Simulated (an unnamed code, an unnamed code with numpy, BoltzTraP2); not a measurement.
# AsN (invented, wurtzite type): band edges, effective masses and transport, part 3 of 3

Aim: where do the bands of AsN (invented, wurtzite type) have their extrema, how heavy are electrons and holes, and what Seebeck coefficient follows?

unnamed code; DFT PBEsol, scalar-relativistic, plane waves, PAW.

So far, gap on the ground-state mesh (eV): step 3 (rough relaxation) 0.457; step 4 (relaxation) 0.448; step 5 (tighter thresholds) 0.449. The relaxed cell has a = 3.817, c = 4.707 Å (conventional setting).

**9. Curvature at the band edges**

Central differences along 13 directions give the curvature at each extremum. Two step lengths are used, which the caption names.

File input.yaml:

```yaml
crystal:
  lattice:
    - [3.8166050102, 0.0, 0.0]
    - [-1.9083025051, 3.3052768951, 0.0]
    - [0.0, 0.0, 4.7070178974]
  atoms:
    - { symbol: As, position: [0.3333333333, 0.6666666667, -0.0123581314] }
    - { symbol: As, position: [0.6666666667, 0.3333333333, 0.4876418686] }
    - { symbol: "N", position: [0.3333333333, 0.6666666667, 0.3873581314] }
    - { symbol: "N", position: [0.6666666667, 0.3333333333, 0.8873581314] }
kpoints:
  mp_grid: { grid: [12, 12, 8] }
hamiltonian:
  xc: pbesol
scf:
  occupations: { method: gaussian, width: 0.01 }
  n_extra_bands: 10
output:
  eigenvalues: true
  eigenstates:
    kpoints:
      - [0.106328281, 0.106328281, 0.0]
      - [0.111187733, 0.103898554, 0.0]
      - [0.106328281, 0.11053669, 0.0]
      - [0.106328281, 0.106328281, 0.005993161]
      - [0.109764432, 0.107585999, 0.0]
      - [0.109764432, 0.10163441, 0.0]
      - [0.109764432, 0.104610205, 0.004237805]
      - [0.109764432, 0.104610205, -0.004237805]
      [... 98 more points cut here ...]
checkpoint:
  read: start.run
  write: ck
  compress: false
  write_wavefunctions: false
  write_every: 100000
```

Started as:

```
dft run input.yaml --threads 2 --pin off --max-ram 5120MiB --backend cpu --events-out ev --progress --plain --runs-dir out
```

Numbers of over 12 decimals in the logs are rounded to 6 here.

Log:

```text
[...]
Crystal: 4 atoms, lattice volume = 59.379 Å³
Basis set: ecut = 420 eV, 1143 PW (Γ)
Bands: 30, of which v1, the nominal top of the filled ones, is band 20 counted from 1 (19 counted from 0)
Symmetry: 12 space group operations
[...]
k-points: 95 of 1152 (time reversal used)
[...]
SCF iter   2: F=-10379.779256 eV  HF=-10379.779256 eV  |F-HF|=7.28e-12  |Δ(HF+E_count)|=   5.69e-9  Δρ=3.69e-7  dr2=4.88e-11  ethr=1.00e-12  ⟨swp⟩=4.1  Hψ=8408  notcnv=0
SCF 1 converged in 2 iterations: F = -10379.779256 eV  dr2 = 4.88e-11
[...]
SCF converged after 2 iterations
Free energy (F): -10379.779256 eV
[...]
Internal energy: -10379.779256 eV  (E = F + TS)
E sigma→0 (E₀):  -10379.779256 eV
Fermi energy:    10.229145 eV
[...]
--- Band table (eV; the first three rows and the last of 95) ---
  k-point 0: bands = [... 16 lower, 4.6727, 6.1288, 7.1098, 7.1098, 10.6114, 10.6114, 13.5017, 13.5017, ... 6 higher]
  k-point 1: bands = [... 16 lower, 4.9172, 6.6509, 6.9883, 6.9883, 10.6728, 10.6728, 13.3190, 13.3190, ... 6 higher]
  k-point 2: bands = [... 16 lower, 5.6121, 6.6583, 6.6583, 7.5100, 10.8701, 10.8701, 12.8548, 12.8548, ... 6 higher]
  k-point 94: bands = [... 16 lower, 6.4124, 6.4124, 9.6124, 9.6124, 11.6975, 11.6975, 13.4424, 13.4424, ... 6 higher]
```

It took 16 s on 2 threads of Arm Neoverse V1, shared host; peak memory 0.43 GiB.

This step gave:

```
gap                             : 0.3838 eV
least direct gap at the extrema : 1.586 eV
```

Principal masses from central differences at 0.008 and 0.03 1/Å; none where several bands meet, where no mass tensor could be fitted or where the gap at the point is too small for a parabola. Band extrema:

```tsv
band	point	k1	k2	k3	valleys in the zone	degeneracy	E - E_VBM (eV)	direct gap there (eV)	m1 (m_e)	m2 (m_e)	m3 (m_e)	DOS mass of one valley (m_e)	conductivity mass (m_e)	non-parabolicity (1/eV)
conduction	(0.11,0.11,0)	0.1063	0.1063	0	6	1	0.3838	2.28	0.958	1.07	1.52	1.16	1.14	-
valence	(0.24,0.38,0)	0.2359	0.382	0	6	1	0	1.586	0.333	0.612	1.47	0.669	0.564	-
```

Cartesian directions of the cell. Directional masses, by row:

```tsv
band	point	branch from the edge	offset from the edge (eV)	m along 100 (m_e)	m along 010 (m_e)	m along 001 (m_e)	m along 110 (m_e)	m along 101 (m_e)	m along 011 (m_e)	m along 111 (m_e)
conduction	(0.11,0.11,0)	1	0	1.04	0.984	1.53	0.966	1.24	1.19	1.1
valence	(0.24,0.38,0)	1	0	0.327	0.59	1.53	0.443	0.534	0.847	0.569
```

The refined gap is 0.384 eV, 65 meV under the value on the ground-state mesh, which misses an extremum.

**10. Boltzmann transport at constant relaxation time**

Boltzmann transport with one relaxation time: doping only moves the chemical potential, and τ drops out of the Seebeck and Hall coefficients.

This step: DFT PBEsol, scalar-relativistic, plane waves, PAW (unnamed code with numpy post-processing).

Numbers from this step:

```yaml
hole_density_of_states_mass_at_300_k: 2.5 m_e, all valleys
electron_density_of_states_mass_at_300_k: 4.29 m_e, all valleys; rough where light
gap_used: 0.3838 eV
```

Rigid bands, constant relaxation time; rows that the mesh does not resolve are left out; y agrees with x. Transport, by row, the first 40 of 48 rows:

```tsv
T (K)	doping (cm^-3, + holes)	mu - E_VBM (eV)	S x (uV/K)	S z (uV/K)	sigma/tau x (1/(Ω m s))	sigma/tau z (1/(Ω m s))	kappa_e/tau x (W/(m K s))	kappa_e/tau z (W/(m K s))	S² sigma/tau x (W/(m K² s))	S² sigma/tau z (W/(m K² s))	R_H, B along z (cm³/C)	Lorenz number (1e-8 V²/K²)	conductivity mass (m_e)	minority/majority carriers	mean S with tau ~ 1/DOS (uV/K)
300	-1.00e21	0.4647	-93.4	-93.4	1.94e19	1.81e19	1.16e14	1.03e14	1.70e11	1.58e11	-0.00312	1.97	1.48	1.50e-9	-87.6
300	-3.00e20	0.4035	-182	-188.5	6.22e18	5.56e18	3.19e13	2.75e13	2.06e11	1.98e11	-0.0118	1.69	1.41	5.50e-8	-167.7
300	-1.00e20	0.3671	-271.6	-280.6	2.13e18	1.86e18	1.04e13	8.85e12	1.57e11	1.46e11	-0.0385	1.61	1.38	6.80e-7	-250.6
300	-3.00e19	0.3331	-373.4	-383.3	6.46e17	5.58e17	3.10e12	2.63e12	9.01e10	8.19e10	-0.132	1.59	1.37	8.40e-6	-349.3
300	-1.00e19	0.3039	-467.2	-477.5	2.16e17	1.86e17	1.07e12	8.85e11	4.72e10	4.24e10	-0.401	1.63	1.37	7.80e-5	-441.7
300	-3.00e18	0.2725	-566.6	-579.7	6.52e16	5.58e16	4.53e11	3.05e11	2.09e10	1.88e10	-1.32	2.17	1.36	8.70e-4	-537.5
300	-1.00e18	0.2442	-626.7	-661.9	2.23e16	1.89e16	5.27e11	2.16e11	8.77e9	8.27e9	-3.57	6.67	1.34	0.0078	-570.5
300	-1.00e17	0.1953	23.5	-398.7	6.69e15	3.81e15	1.44e12	6.52e11	3680000	6.05e8	11.9	68.6	-	0.34	263
300	1.00e17	0.1675	585.4	342.7	1.11e16	3.84e15	9.06e11	6.48e11	3.79e9	4.51e8	18.8	31.6	-	0.34	619.2
300	1.00e18	0.1185	588.7	593.8	6.60e16	1.92e16	4.65e11	2.35e11	2.29e10	6.78e9	3.63	2.57	0.563	0.0077	543.5
300	3.00e18	0.0901	498.6	511.3	1.96e17	5.69e16	1.01e12	3.68e11	4.88e10	1.49e10	1.22	1.77	0.565	8.70e-4	451.6
300	1.00e19	0.0583	395.9	409.6	6.52e17	1.90e17	3.21e12	1.10e12	1.02e11	3.18e10	0.365	1.68	0.566	7.60e-5	349
300	3.00e19	0.028	302.8	316.8	1.94e18	5.68e17	9.63e12	3.31e12	1.78e11	5.70e10	0.119	1.69	0.569	7.80e-6	256.9
300	1.00e20	-0.0097	204.4	219.1	6.33e18	1.89e18	3.23e13	1.13e13	2.65e11	9.06e10	0.0332	1.74	0.581	5.50e-7	161.7
300	3.00e20	-0.0554	123.1	141	1.77e19	5.56e18	9.59e13	3.54e13	2.68e11	1.10e11	0.00832	1.85	0.62	3.10e-8	90.6
300	1.00e21	-0.1406	51.1	77.8	4.70e19	1.87e19	3.06e14	1.27e14	1.23e11	1.13e11	0.00122	2.18	0.75	3.50e-10	48.3
600	-1.00e21	0.4487	-155.6	-147.4	1.94e19	1.74e19	2.27e14	1.73e14	4.69e11	3.77e11	-0.00353	1.86	1.51	4.70e-5	-144.1
600	-3.00e20	0.3603	-249.7	-247.5	5.95e18	5.34e18	7.17e13	5.15e13	3.71e11	3.27e11	-0.0116	1.88	1.47	8.70e-4	-235.2
600	-1.00e20	0.2969	-319.7	-332.2	2.06e18	1.82e18	5.14e13	2.71e13	2.11e11	2.01e11	-0.0317	3.64	1.43	0.0088	-292.8
600	-3.00e19	0.2366	-242	-350	8.16e17	6.42e17	8.84e13	3.85e13	4.78e10	7.86e10	-0.0308	15.8	-	0.087	-154.7
600	-1.00e19	0.1985	16.3	-204.2	6.47e17	3.98e17	1.08e14	5.70e13	1.72e8	1.66e10	0.0776	26.9	-	0.37	117.8
600	-3.00e18	0.1808	154.1	-70.8	6.87e17	3.61e17	1.03e14	6.22e13	1.63e10	1.81e9	0.13	25.7	-	0.74	227.6
600	-1.00e18	0.1754	189.9	-26.3	7.15e17	3.58e17	9.91e13	6.27e13	2.58e10	2.47e8	0.14	24.3	-	0.9	252.8
600	-1.00e17	0.173	204.9	-6	7.29e17	3.58e17	9.74e13	6.27e13	3.06e10	12700000	0.143	23.6	-	0.99	262.9
600	1.00e17	0.1725	208.2	-1.5	7.33e17	3.58e17	9.70e13	6.27e13	3.18e10	754000	0.143	23.4	-	0.99	265.1
600	1.00e18	0.1701	222.2	18.8	7.49e17	3.59e17	9.51e13	6.25e13	3.70e10	1.27e8	0.146	22.7	-	0.9	274.2
600	3.00e18	0.1647	250.4	62.8	7.92e17	3.64e17	9.08e13	6.18e13	4.96e10	1.43e9	0.149	20.8	-	0.74	291.8
600	1.00e19	0.1469	315.3	191.1	9.95e17	4.07e17	7.55e13	5.61e13	9.89e10	1.49e10	0.14	14.4	-	0.37	326.5
600	3.00e19	0.1083	344.2	323.1	1.86e18	6.72e17	5.28e13	3.83e13	2.20e11	7.02e10	0.0857	5.47	-	0.086	322.7
600	1.00e20	0.0458	277.3	298.8	5.47e18	1.93e18	6.58e13	3.19e13	4.20e11	1.72e11	0.0291	2.12	0.663	0.0083	247
600	3.00e20	-0.0236	191.7	217.9	1.55e19	5.72e18	1.70e14	6.87e13	5.71e11	2.71e11	0.00943	1.85	0.69	7.30e-4	166.2
600	1.00e21	-0.1312	109.2	129	4.57e19	1.97e19	6.02e14	2.34e14	5.45e11	3.27e11	0.00383	2.15	0.761	2.70e-5	95.1
900	-1.00e21	0.4206	-195	-178.7	1.99e19	1.67e19	4.27e14	2.65e14	7.57e11	5.34e11	-0.00372	2.2	1.5	0.0022	-172.3
900	-3.00e20	0.3055	-235	-252.1	6.62e18	5.45e18	3.89e14	1.86e14	3.65e11	3.46e11	-0.00813	5.73	-	0.031	-193.4
900	-1.00e20	0.2293	-92.9	-202.9	3.77e18	2.64e18	5.77e14	2.84e14	3.25e10	1.09e11	0.00508	15.7	-	0.2	-18.6
900	-3.00e19	0.1864	75.2	-70.6	3.66e18	2.11e18	5.94e14	3.43e14	2.07e10	1.05e10	0.0247	18	-	0.59	132.6
900	-1.00e19	0.1725	125.7	-14.7	3.84e18	2.07e18	5.71e14	3.49e14	6.06e10	4.49e8	0.0293	17	-	0.84	170.7
900	-3.00e18	0.1676	141.9	5.5	3.93e18	2.07e18	5.61e14	3.49e14	7.91e10	62700000	0.0304	16.5	-	0.95	182.3
900	-1.00e18	0.1662	146.4	11.3	3.95e18	2.07e18	5.57e14	3.49e14	8.47e10	2.64e8	0.0307	16.3	-	0.98	185.4
900	-1.00e17	0.1655	148.4	13.9	3.97e18	2.07e18	5.56e14	3.49e14	8.73e10	3.99e8	0.0308	16.2	-	1	186.7
```

Mean of the diagonal. Table of Seebeck coefficient by p-type doping:

```tsv
p-type doping (cm^-3)	300 K (μV/K)	600 K (μV/K)	900 K (μV/K)
1.0e17	504	138	104
1.0e18	590	154	106
3.0e18	503	188	111
1.0e19	400	274	127
3.0e19	308	337	168
1.0e20	209	284	240
3.0e20	129	200	234
1.0e21	60	116	157
```

Density of states against energy, zero at the valence-band maximum; read off at these points:

```tsv
energy (eV)	density of states (states/eV/cell)
-1.50	1.92
-1.48	2.08
-1.40	1.77
-1.30	1.63
-1.20	1.69
-1.10	1.43
-1.00	1.51
-0.90	1.30
-0.80	1.34
-0.70	1.16
-0.60	1.04
-0.50	0.969
-0.40	0.854
-0.30	0.681
-0.20	0.593
-0.10	0.554
0.00	0.06
0.10	0
0.20	0
0.30	0
0.40	0.432
0.50	0.921
0.60	0.948
0.70	1.01
0.80	1.36
0.90	1.39
1.00	1.62
1.10	1.64
1.20	1.68
1.30	1.86
1.40	1.89
1.50	2.43
1.60	3.38
1.70	3.41
1.80	3.99
```

The hot, lightly doped rows show conduction by both carriers. Its onset is set by the gap, which a semilocal level does not get right.

Settings: bands on 18×18×12 points, 1664 star functions (5 a point), sums on 105×105×72; no shift of the gap.

The thermal density-of-states mass of electrons, 4.3 mₑ, differs from 3.8 mₑ from the curvature and the valley count: higher valleys or non-parabolic bands add states within kT.

**11. BoltzTraP2**

A public code on the same bands checks the own sums.

This step: DFT PBEsol, scalar-relativistic, plane waves, PAW; rigid bands, constant relaxation time (BoltzTraP2 26.3.1).

Started as:

```
btp2 -vv -n 2 interpolate -m 5 -e -0.1 -E 0.1 boltztrap.boltztrap
btp2 -vv -n 2 integrate interpolation.bt2 250:800:250
```

Log:

```text
[... loader messages cut ...]
INFO    │ successfully loaded a VASP calculation
INFO    │ Fermi energy: 0.376253
INFO    │ Number of independent second-order linear response tensors: 2
INFO    │ Nvalence (before BANDANA) = 40.0
INFO    │ BANDANA output
INFO    │ 18 0.233871 0.361694 True
INFO    │ 19 0.255072 0.369078 True
INFO    │ 20 0.383428 0.452324 True
INFO    │ 21 0.389961 0.467037 True
INFO    │ 22 0.429890 0.515829 True
INFO    │ 23 0.429890 0.566398 True
INFO    │ Nvalence (after BANDANA chops off low and high lying bands) = 4.0
INFO    │ there are 259 irreducible k points in the input
INFO    │ 1295 irreducible k points have been requested
INFO    │ 24 unique rotations
INFO    │ 31080 total k points in the sphere
INFO    │ 1563 irreducible k points have been generated
INFO    │ the interpolation took 0.812 s
INFO    │ about to save the results to <dir>
INFO    │ saving the results took 0.0714 s
INFO    │ successfully loaded a BT2 calculation
INFO    │ Fermi energy: 0.376253
INFO    │ sucessfully loaded interpolation.bt2
INFO    │ rebuilding the bands took 0.893 s
INFO    │ computing the DOS took 0.254 s
INFO    │ smoothing the DOS took 0.000781 s
INFO    │ Temperatures: [250. 500. 750.]
INFO    │ Fermi level from DFT: 0.376253
INFO    │ Refined Fermi level: 0.376465
INFO    │ Intrinsic chemical potential for each T: [0.37646495 0.37646495 0.37549648]
INFO    │ Chemical potentials: [0.25582337 0.25621892 0.25661446 0.25701001 0.25740555 0.2578011
INFO    │  ...
INFO    │ computing the FD moments took 0.259 s
INFO    │ trace output file: interpolation.trace
INFO    │ conductivity/seebeck output file: interpolation.condtens
INFO    │ Hall coefficient output file: interpolation.halltens
INFO    │ JSON output file: interpolation.btj
```

Wall time 7 s (2 threads); peak memory 0.45 GiB.

Resolved: 1.6 or more steps of the interpolation mesh to the thermal or Fermi wavevector, and some 400 points in the thermal shell; interpolated between the rows of .condtens and .halltens to the stated doping; y agrees with x. Transport, by row:

```tsv
T (K)	doping (cm^-3, + holes)	mu - E_VBM (eV)	S x (uV/K)	S z (uV/K)	sigma/tau x (1/(Ω m s))	sigma/tau z (1/(Ω m s))	kappa_e/tau x (W/(m K s))	kappa_e/tau z (W/(m K s))	R_H xyz, B along z (cm³/C)	resolved by the mesh
250	-1.00e21	0.466	-81.1	-81.2	1.96e19	1.82e19	9.87e13	8.97e13	-0.00308	yes
250	-3.00e20	0.4085	-164.8	-171.7	6.27e18	5.62e18	2.76e13	2.39e13	-0.012	no
250	-1.00e20	0.3764	-252.8	-263.4	2.17e18	1.88e18	8.95e12	7.55e12	-0.0398	yes
250	-3.00e19	0.3475	-353.8	-366	6.59e17	5.60e17	2.67e12	2.23e12	-0.138	yes
250	-1.00e19	0.3229	-447.6	-460.3	2.21e17	1.86e17	8.90e11	7.40e11	-0.419	yes
250	-1.00e18	0.2729	-644.1	-658	2.21e16	1.86e16	1.04e11	7.81e10	-4.2	yes
250	1.00e18	0.0932	571.7	582	6.68e16	1.89e16	2.94e11	9.47e10	4.01	no
250	1.00e19	0.0426	374.6	385.4	6.66e17	1.89e17	2.90e12	9.08e11	0.399	no
250	3.00e19	0.0167	282.7	293.2	1.99e18	5.68e17	8.73e12	2.74e12	0.131	no
250	1.00e20	-0.0167	187.7	196.9	6.49e18	1.90e18	2.87e13	9.43e12	0.036	no
250	3.00e20	-0.0591	106.3	121.2	1.84e19	5.56e18	8.46e13	3.03e13	0.00863	no
250	1.00e21	-0.1412	42.5	65.7	4.86e19	1.88e19	2.49e14	1.05e14	6.40e-4	no
500	-1.00e21	0.4554	-137.5	-132.7	1.93e19	1.76e19	1.86e14	1.51e14	-0.00341	yes
500	-3.00e20	0.3764	-232.6	-232.3	5.97e18	5.41e18	5.24e13	4.21e13	-0.0116	yes
500	-1.00e20	0.3219	-321.2	-324.8	2.02e18	1.82e18	2.14e13	1.51e13	-0.035	yes
500	-3.00e19	0.2681	-382.1	-411.6	6.41e17	5.61e17	2.09e13	9.62e12	-0.0983	yes
500	-1.00e19	0.2243	-246.1	-398.1	2.96e17	2.26e17	3.68e13	1.54e13	-0.0488	yes
500	-1.00e18	0.1812	188.8	-80.5	2.68e17	1.35e17	4.02e13	2.40e13	0.364	no
500	1.00e18	0.1667	302.9	83.7	3.16e17	1.37e17	3.47e13	2.37e13	0.407	no
500	1.00e19	0.126	404.6	361.1	6.71e17	2.32e17	2.04e13	1.54e13	0.249	yes
500	3.00e19	0.0815	354.8	369.3	1.76e18	5.80e17	1.95e13	1.08e13	0.0976	yes
500	1.00e20	0.0252	259.6	284	5.66e18	1.88e18	4.72e13	1.97e13	0.0285	yes
500	3.00e20	-0.036	171.7	198.5	1.61e19	5.63e18	1.40e14	5.62e13	0.00839	yes
500	1.00e21	-0.1354	90.2	113.7	4.60e19	1.94e19	4.98e14	1.99e14	0.00297	yes
750	-1.00e21	0.4358	-178.4	-165	1.95e19	1.70e19	3.03e14	2.09e14	-0.00368	yes
750	-3.00e20	0.3333	-259.2	-259.4	6.06e18	5.30e18	1.53e14	8.55e13	-0.011	yes
750	-1.00e20	0.2595	-233.1	-295.3	2.47e18	2.00e18	2.21e14	9.99e13	-0.0142	yes
750	-3.00e19	0.2036	-4.5	-173.7	1.77e18	1.13e18	2.91e14	1.54e14	0.0266	yes
750	-1.00e19	0.1821	110.5	-67.2	1.84e18	1.02e18	2.81e14	1.68e14	0.0472	no
750	-1.00e18	0.1701	165.2	-0.8	1.96e18	1.01e18	2.67e14	1.70e14	0.0542	no
750	1.00e18	0.1677	175	12.6	2.00e18	1.01e18	2.63e14	1.70e14	0.0551	no
750	1.00e19	0.1557	218.2	78	2.19e18	1.04e18	2.44e14	1.66e14	0.0575	no
750	3.00e19	0.1339	268.3	177.3	2.73e18	1.17e18	2.07e14	1.50e14	0.054	yes
750	1.00e20	0.0765	282.7	278.7	5.62e18	2.16e18	1.54e14	9.94e13	0.0302	yes
750	3.00e20	-0.0026	216.4	236.4	1.51e19	5.86e18	2.36e14	1.03e14	0.0116	yes
750	1.00e21	-0.1225	133.3	146.9	4.58e19	1.99e19	7.51e14	2.85e14	0.00489	yes
```

**12. Outcome**

* gap: 0.384 eV, indirect
* valence-band maximum: k = (0.24, 0.38, 0)
* conduction-band minimum: k = (0.11, 0.11, 0)
* electron masses (mₑ): 0.958, 1.07, 1.52
* electron valleys: 6
* hole masses (mₑ): 0.333, 0.612, 1.47
* hole valleys: 6
* Seebeck coefficient at 300 K, n-type 1e19 cm⁻³ (x, y, z): -467, -467, -478 µV/K
* Seebeck coefficient at 300 K, p-type 1e19 cm⁻³ (x, y, z): 396, 396, 410 µV/K

**Reading.** AsN (invented, wurtzite type) has an indirect gap of 0.38 eV at this level, from k = (0.24, 0.38, 0) to k = (0.11, 0.11, 0), with conductivity masses of 1.1 mₑ (from the curvature) for electrons and 0.56 mₑ for holes. The conduction valley is anisotropic: its heaviest mass is 1.6 times its lightest. At 1e20 cm⁻³ and 300 K the power factor over τ is larger for holes, by a factor of 1.3; equal relaxation times are assumed, which favours heavy bands. At low doping and high temperature, carriers excited across this gap cut the Seebeck coefficient and raise the Lorenz number. Semilocal functionals usually give gaps that are too small, and light masses that are too light along with them. Spin–orbit coupling is left out, which can shift and split bands of the heavier elements. The structure was built on a prototype and is not known to exist; its stability against other structures was not tested. The strained cells run in the unnamed code gave a negative elastic constant or turned metallic, so no strain derivatives are taken from them. A zone-centre mode is imaginary: this structure is unstable and would distort. An elastic constant combination is negative: this structure is mechanically unstable. Heavy hole masses rest on level differences of a few meV, which the changing plane-wave count disturbs at this cutoff; they can be off by a quarter.

[Launcher and loader lines and one remark on files are left out of these logs.]

[Logs are printed without paths, hosts, clocks, repeated set-up lines and the standing remarks that a program may print on its own settings, such as how far it seeks lower states.]

[Hosts, paths, dates, database ids (printed as entryN), source tags and the programs' standing remarks are cut or masked in the printed files.]
